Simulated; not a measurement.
# Rb2NiF6 (started from the K2PtCl6 type) (Fm-3m): how robust is the cRPA U?, part 2 of 2

Wanted: the sensitivity and cost of U and J for Rb2NiF6 (started from the K2PtCl6 type) (Fm-3m).

Constrained RPA on LDA, plane waves, PAW.

So far. Step 3 (Changed: 2×2×2 mesh): On the Ni eg shell, screening brings the on-site interaction from 16.0 eV down to U = 5.40 eV. Step 4 (Changed: smooth pair densities): On the Ni eg shell, screening brings the on-site interaction from 15.9 eV down to U = 5.41 eV.

The structure was built from a prototype and need not be the compound's stable phase.

### Step 7. Changed: volume +3 %

This step: constrained RPA on LDA, plane waves, PAW.

The cell differs from the one that the last finished run ended in (a 5.746 → 5.802 Å, b 5.746 → 5.802 Å, c 5.746 → 5.802 Å).

Contents of input.yaml:

```yaml
crystal:
  lattice:
    - [4.1029353772, 4.1029353772, 0.0]
    - [0.0, 4.1029353772, 4.1029353772]
    - [4.1029353772, 0.0, 4.1029353772]
  atoms:
    - { symbol: Rb, position: [0.25, 0.25, 0.25] }
    - { symbol: Rb, position: [0.75, 0.75, 0.75] }
    - { symbol: Ni, position: [0.0, 0.0, 0.0] }
    - { symbol: F, position: [0.217043658, 0.217043658, 0.782956342] }
    - { symbol: F, position: [0.782956342, 0.782956342, 0.217043658] }
    - { symbol: F, position: [0.217043658, 0.782956342, 0.217043658] }
    - { symbol: F, position: [0.782956342, 0.217043658, 0.782956342] }
    - { symbol: F, position: [0.782956342, 0.217043658, 0.217043658] }
    - { symbol: F, position: [0.217043658, 0.782956342, 0.782956342] }
kpoints:
  mp_grid: { grid: [8, 8, 8] }
hamiltonian:
  xc: lda
scf:
  occupations: { method: gaussian, width: 0.08 }
  n_extra_bands: 19
  max_iter: 150
  lower_state_search: "off"
output:
  crpa:
    kmesh: [4, 4, 4]
    target_bands: [c1, c2]
    projections: [{ species: Ni, l: d, shell: 3, orbitals: [dz2, dx2-y2] }]
  local_orbitals:
    kmesh: [8, 8, 8]
    orbitals: [{ species: Ni, l: d, shell: 3, orbitals: [dz2, dx2-y2] }]
    window: { bands: [c1, c2] }
    seedname: lo
```

On the command line:

```
$ dft run input.yaml --threads 4 --pin off --max-ram 14745MiB --backend cpu --events-out ev --progress --plain --runs-dir out
```

Numbers of over 12 decimals in the logs are rounded to 6 here.

Log:

```text
[...]
Crystal: 9 atoms, lattice volume = 138.138 Å³
Basis set: ecut = 420 eV, 2733 PW (Γ)
Bands: 58, of which v1, the nominal top of the filled ones, is band 39 counted from 1 (38 counted from 0)
Symmetry: 48 space group operations
[...]
k-points: 29 of 512
[...]
k-point 28: bands = [... 35 lower, 1.1967, 1.9133, 1.9133, 2.0302, 3.7842, 3.9718, 12.0545, 12.1791, ... 15 higher]
[...]
χ-basis size per q: N_G = 468..531
[...]
Site 2, 3D, 2 of 5 d orbitals (Wannier functions 1, 2; wannier90's mr 1, 4):
      screened: U = 5.3362 eV, U' = 4.3858 eV, J = 0.4752 eV
      screened, to within: U = 8.5e-3 eV, U' = 8.5e-3 eV, J = 5.8e-4 eV
      bare: V = 15.7228 eV, V' = 14.0521 eV, J = 0.8353 eV
[...]
[key lines of the parts left out:]
SCF converged after 8 iterations
Free energy (F): -16880.807482 eV
Fermi energy:    2.868632 eV
```

Elapsed: 93 s, on 4 threads of Arm Neoverse V1, shared host; peak memory 1.1 GiB; 5.9 min of CPU time.

This step gave:

* U: 5.336 eV
* U prime (inter-orbital): 4.386 eV
* J: 0.4752 eV
* bare V: 15.72 eV
* bare J: 0.8353 eV
* stated bound on U: 0.008482 eV
* U over bare V: 0.3394
* electrons in the window: 0
* head of the constrained inverse dielectric matrix: 0.4226
* least eigenvalue of the projection's overlap: 0.4572
* target functions: 2
* bands in the sums: 82
* r.m.s. miss of the model bands: 6.42e-5 eV
* width of the target bands: 0.3509 eV
* weight of the projected orbitals in the window: 0.4685

On the Ni eg shell, screening brings the on-site interaction from 15.7 eV down to U = 5.34 eV.

### Step 8. Changed: r2SCAN

This step: constrained RPA on r2SCAN, plane waves, PAW.

Edit input.yaml of step 7 so:

```diff
@@ -2,5 +2,5 @@
   lattice:
-    - [4.1029353772, 4.1029353772, 0.0]
-    - [0.0, 4.1029353772, 4.1029353772]
-    - [4.1029353772, 0.0, 4.1029353772]
+    - [4.06270793, 4.06270793, 0.0]
+    - [0.0, 4.06270793, 4.06270793]
+    - [4.06270793, 0.0, 4.06270793]
   atoms:
@@ -18,3 +18,3 @@
 hamiltonian:
-  xc: lda
+  xc: r2scan
 scf:
@@ -29,6 +29 @@
     projections: [{ species: Ni, l: d, shell: 3, orbitals: [dz2, dx2-y2] }]
-  local_orbitals:
-    kmesh: [8, 8, 8]
-    orbitals: [{ species: Ni, l: d, shell: 3, orbitals: [dz2, dx2-y2] }]
-    window: { bands: [c1, c2] }
-    seedname: lo
```

Log:

```text
[...]
Crystal: 9 atoms, lattice volume = 134.115 Å³
Basis set: ecut = 500 eV, 3479 PW (Γ), exchange–correlation on 180×180×180 points (64 copies of the dense FFT grid, shifted against one another)
Bands: 58, of which v1, the nominal top of the filled ones, is band 39 counted from 1 (38 counted from 0)
Symmetry: 48 space group operations
[...]
k-points: 29 of 512
[...]
k-point 28: bands = [... 35 lower, 1.2374, 1.7013, 1.7013, 1.8163, 4.5438, 4.7303, 13.4258, 13.6096, ... 15 higher]
[...]
χ-basis size per q: N_G = 468..531
[...]
Site 2, 3D, 2 of 5 d orbitals (Wannier functions 1, 2; wannier90's mr 1, 4):
      screened: U = 5.8395 eV, U' = 4.8210 eV, J = 0.5093 eV
      screened, to within: U = 9.9e-3 eV, U' = 9.9e-3 eV, J = 7.7e-4 eV
      bare: V = 16.4845 eV, V' = 14.8036 eV, J = 0.8404 eV
[...]
[key lines of the parts left out:]
SCF converged after 8 iterations
Free energy (F): -17264.751322 eV
Fermi energy:    3.145509 eV
```

Elapsed: 2.1 min, on 4 threads; peak memory 1.4 GiB; 8.2 min of CPU time.

This step gave:

| Item | Value |
| --- | --- |
| U | 5.839 eV |
| U prime (inter-orbital) | 4.821 eV |
| J | 0.5093 eV |
| bare V | 16.48 eV |
| bare J | 0.8404 eV |
| stated bound on U | 0.009893 eV |
| U over bare V | 0.3542 |
| electrons in the window | 0 |
| head of the constrained inverse dielectric matrix | 0.4525 |
| least eigenvalue of the projection's overlap | 0.4836 |
| target functions | 2 |
| bands in the sums | 82 |
| width of the target bands | 0.3486 eV |
| weight of the projected orbitals in the window | 0.4944 |

On the Ni eg shell, screening brings the on-site interaction from 16.5 eV down to U = 5.84 eV.

### Step 9. Side by side

Times are wall times on 4 threads of Arm Neoverse V1, shared host, good to a factor of about two.

```
                  run  bare V (eV)  U (eV)  J (eV)  bound on U (eV)  width (eV)     time
        target window        15.85   5.367   0.480           0.0080        0.37     87 s
           2×2×2 mesh        15.95   5.398   0.481           0.0080        0.37     16 s
smooth pair densities        15.85   5.407   0.509           0.0120        0.37     87 s
          volume +3 %        15.72   5.336   0.475           0.0085        0.35     93 s
               r2SCAN        16.48   5.839   0.509           0.0099        0.35  2.1 min
```

### Step 10. Outcome

```
target window         : U 5.37 eV, J 0.48 eV
2×2×2 mesh            : U 5.40 eV, J 0.48 eV
smooth pair densities : U 5.41 eV, J 0.51 eV
volume +3 %           : U 5.34 eV, J 0.48 eV
r2SCAN                : U 5.84 eV, J 0.51 eV
```

In words: 2×2×2 mesh moves U by +0.03 eV at 0.18 times the time. Smooth pair densities moves U by +0.04 eV. Volume +3 % moves U by −0.03 eV. r2SCAN moves U by +0.47 eV. The printed bound covers the solver alone, not the mesh, and no denser mesh than the base was run. The parent state is non-magnetic and the interaction static (zero frequency); U depends on the window and the orbitals, so it belongs to this model alone.

[Paths, hosts, dates, memory and timing lines, banners, echoed tables and standing remarks are left out of the program output.]

[Logs are printed without paths, hosts, clocks, repeated set-up lines and the standing remarks that a program may print on its own settings, such as how far it seeks lower states.]

[Runs of the session that timed out or met a known fault of the program may be left out.]

[Hosts, paths, dates, database ids (printed as entryN), source tags and the programs' standing remarks are cut or masked in the printed files.]
